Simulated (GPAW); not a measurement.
## Energy mapping worked by hand: 1 ML Cr on Ta(110), 3 substrate layers

Can a spin model with one coupling foretell the energy of a further order of 1 ML Cr on Ta(110), 3 substrate layers?

Program: GPAW 26.7.0. Level of theory: PBE; plane waves with GPAW's PAW setups, scalar-relativistic. Results are calculated unless marked as measured.

### Step 1. The starting structure

The cell holds 4 atoms: 3 Ta and 1 Cr. Cell: a = 2.860 Å, b = 2.860 Å, c = 20.819 Å, α = 90.0°, β = 90.0°, γ = 109.5°. pseudomorphic film on the substrate's lattice, hard-sphere layer spacings, unrelaxed, 14 A of vacuum. Vacuum lies along c.

### Step 2. The parallel order

All energies count from this run.

The input, order1.py:

```python
import json
import numpy as np
from ase import Atoms
from ase.parallel import paropen, parprint
from gpaw import GPAW

atoms = Atoms(['Ta', 'Ta', 'Ta', 'Cr'],
    cell=[[1.65128, -2.335263, 0.0],
         [1.65128, 2.335263, 0.0],
         [0.0, 0.0, 20.819396]],
    scaled_positions=[[0.0, 0.0, 0.336225],
         [0.5, 0.5, 0.448393],
         [0.0, 0.0, 0.56056],
         [0.5, 0.5, 0.663775]],
    pbc=True,
    magmoms=[0.0, 0.0, 0.0, 2.5])
atoms.calc = GPAW(mode={'name': 'pw', 'ecut': 500},
    xc='PBE',
    kpts={'size': (12, 12, 1), 'gamma': True},
    occupations={'name': 'fermi-dirac', 'width': 0.05},
    convergence={'density': 1e-05, 'energy': 1e-05},
    maxiter=250,
    symmetry={'tolerance': 1e-4},
    txt='order1.txt')
e = atoms.get_potential_energy(force_consistent=True)
res = {'free_energy': e, 'energy_sigma0': atoms.get_potential_energy(), 'fermi_energy': atoms.calc.get_fermi_level()}
res['moments'] = atoms.get_magnetic_moments().tolist()
res['total'] = atoms.get_magnetic_moment()
parprint('site moments (muB):', np.round(res['moments'], 3))
parprint(f"total moment: {res['total']:.3f} muB")
parprint(f'free energy: {e:.6f} eV')
atoms.calc.write('order1.gpw')
with paropen('results.json', 'w') as f:
    json.dump(res, f)
```

Run with:

```
OMP_NUM_THREADS=1 mpirun -n 4 gpaw python order1.py > order1.log
```

Numbers of over 12 decimals in the logs are rounded to 6 here.

The program printed:

```text
site moments (muB): [-0.012  0.006 -0.279  2.927]
total moment: 3.121 muB
free energy: -36.165549 eV

--- order1.txt ---
Input parameters:
  mode=PW(ecut=500),
  convergence={'density': 1e-05, 'energy': 1e-05},
  kpts=MonkhorstPack(size=(12, 12, 1), gamma=True),
  maxiter=250,
  occupations=Occupations(name='fermi-dirac', width=0.05),
  symmetry=Symmetry(tolerance=0.0001),
  xc=XC(name='PBE')

[...]
|         17 |         1.057 |     1.000 |         1.672 |     1.000 |
[...]
|         26 |         3.241 |     0.000 |         4.656 |     0.000 |
|         27 |         3.490 |     0.000 |         4.941 |     0.000 |
|         28 |         4.043 |     0.000 |         5.155 |     0.000 |
|        ... |               |           |               |           |
|         32 |         6.303 |     0.000 |         6.552 |     0.000 |

No gap
No difference between direct/indirect transitions

[key lines of the parts left out:]
Free energy:     -36.165549
Converged in 41 steps
dipole moment: (-23.733310, 0.000000, 0.114750)  # |e|*Ang
Fermi level: 2.584
```

The job ended after 4.8 min (4 MPI ranks of Arm Neoverse N1, shared host; peak memory 1.1 GiB; 19 min of CPU time).

Spin moment in the augmentation sphere by atom:

```
atom  spin moment in the augmentation sphere (μB)
 Ta1                                        -0.01
 Ta2                                         0.01
 Ta3                                        -0.28
 Cr4                                         2.93
```

Read from the output:

```yaml
magnetization: 3.121 μB
final_state: ferromagnetic
```

After 41 cycles the largest moment stands at 2.93 μB.

### Step 3. The orders used for the fit

The other orders were run with the same settings, on meshes that hold the same points. Free energies (smearing 0.05 eV, its entropy term included) are divided by the number of Cr atoms; q is in fractions of the reciprocal vectors of the first run's cell.

```csv
order,atoms,mesh,free energy (eV),eV per Cr,largest moment (μB)
F +,4,12×12×1,-36.1655,-36.1655,2.93
"AF q=(0,1/2,0) +-",8,12×6×1,-72.6521,-36.3260,2.95
```

### Step 4. Counting neighbours

With E = −Σ J e_i·e_j over ordered pairs of unit vectors, turning a neighbour from parallel to opposed costs 2J a Cr atom. So an order lies 2 Σ n J over the parallel one, n being the opposed neighbours in each shell.

```
shell  distance (Å)  neighbours  opposed in AF q=(0,1/2,0) +-  opposed in AF q=(1/2,1/2,0) +-
   J1          2.86           4                             2                               4
   J2          3.30           2                             2                               0
```

Only J1 is kept.

### Step 5. Solving

```
2 × 2 × J1 = -160.49 meV    (AF q=(0,1/2,0) +-)
J1 = -40.12 meV
```

### Step 6. The test

The couplings now give the orders that were left out:

```
2 × 4 × (-40.12) = -320.96 meV    (AF q=(1/2,1/2,0) +-)
```

The runs themselves:

| order | atoms | mesh | free energy (eV) | eV per Cr | largest moment (μB) | over the parallel order (meV) | foretold (meV) |
| --- | --- | --- | --- | --- | --- | --- | --- |
| AF q=(1/2,1/2,0) +- | 8 | 6×12×1 | -72.8286 | -36.4143 | 2.86 | -248.77 | -320.96 |

### Step 7. One more shell

The miss asks for the next shell, which takes one more order into the fit and leaves none for a test.

```
2 × 2 × J1 + 2 × 2 × J2 = -160.49 meV    (AF q=(0,1/2,0) +-)
2 × 4 × J1 = -248.77 meV    (AF q=(1/2,1/2,0) +-)
J1 = -31.10 meV
J2 = -9.03 meV
```

### Step 8. What came out

```
J1 (Cr–Cr at 2.86 Å)                : -40.1 meV
largest miss on the orders left out : 72 meV
J1 with 2 shells                    : -31.1 meV
J2 with 2 shells                    : -9.03 meV
```

What this shows: The model misses the order left out by 72 meV, 29 % of the span of the orders, so it holds only roughly. With the next shell added the couplings are J1 = -31.10 and J2 = -9.03 meV, untested. The first dropped shell that the test feels is J2 at 3.30 Å. The site moments spread by 3.2 % over the orders. In a metal couplings reach far, and the mesh was not tested. The couplings are effective ones: further shells with opposed neighbours are folded into them or show in the miss. No mean-field temperature is given: it needs a model that holds, an unfrustrated order and couplings in all three dimensions.

[Logs and program files are shortened in this print: banners, set-up blocks, solver, clock and traceback lines can be left out without a mark of their own.]

[Logs are printed without paths, hosts, clocks, repeated set-up lines and the standing remarks that a program may print on its own settings, such as how far it seeks lower states.]

[Hosts, paths, dates, database ids (printed as entryN), source tags and the programs' standing remarks are cut or masked in the printed files.]

[Where a cell is said to come from a database of computed structures, the database is the Materials Project.]
